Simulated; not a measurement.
In doubt: masses and optical values from hybrid runs of this build are listed as unsure (in some of the runs), which bears on the screening that GW takes from such a start.

Two G0W0 runs on SiC (honeycomb monolayer).

The cell holds 2 atoms: 1 Si and 1 C. Cell: a = 3.097 Å, b = 3.097 Å, c = 23.200 Å, α = 90.0°, β = 90.0°, γ = 120.0°. Vacuum lies along c.

```
Si C
1.0
     3.09658    0.00000    0.00000
    -1.54829    2.68172    0.00000
     0.00000    0.00000   23.20000
Si C
1 1
Cartesian
  0.0000 1.7878 11.6000
  1.5483 0.8939 11.6000
```

The structure was relaxed with PBE. The runs that relaxed it are not among those shown. PAW set soft_2, made with PBE.

The first (start PBE, 6×6×1 mesh, 234 empty bands, screening to 66 eV; 1 × NVIDIA H100 80GB HBM3 (shared by 3 runs) with 3 threads of AMD EPYC 7R13 (Zen 3), shared host) gave, on its mesh: starting gap 2.54 eV, G0W0 gap 3.89 eV, mean of 1 + 4πα/V (set by the cell height) 1.80, 6.2 s.

The second gave: starting gap 3.40 eV, G0W0 gap 4.49 eV, mean of 1 + 4πα/V (set by the cell height) 1.59, 55 s.

What was changed in the input? Choose among start, files, mesh, bands and cutoff, frequency model or another key.

Changed: start from PBE to HSE06 and mesh from 6×6×1 to 9×9×1. A jump of this size in the start, with ε∞ moving the other way, marks another functional. Other changes could give like numbers; this is the one that was made.

Limits: not at the basis limit; coarse mesh for a sheet.

[Paths, hosts, dates, memory and timing lines, banners, echoed tables and standing remarks are left out of the program output.]

[Logs are printed without paths, hosts, clocks, repeated set-up lines and the standing remarks that a program may print on its own settings, such as how far it seeks lower states.]

[Runs of the session that timed out or met a known fault of the program may be left out.]

[Cells called generated may have been cut or substituted from an entry of the Crystallography Open Database or the Materials Project.]

[Hosts, paths, dates, database ids (printed as entryN), source tags and the programs' standing remarks are cut or masked in the printed files.]
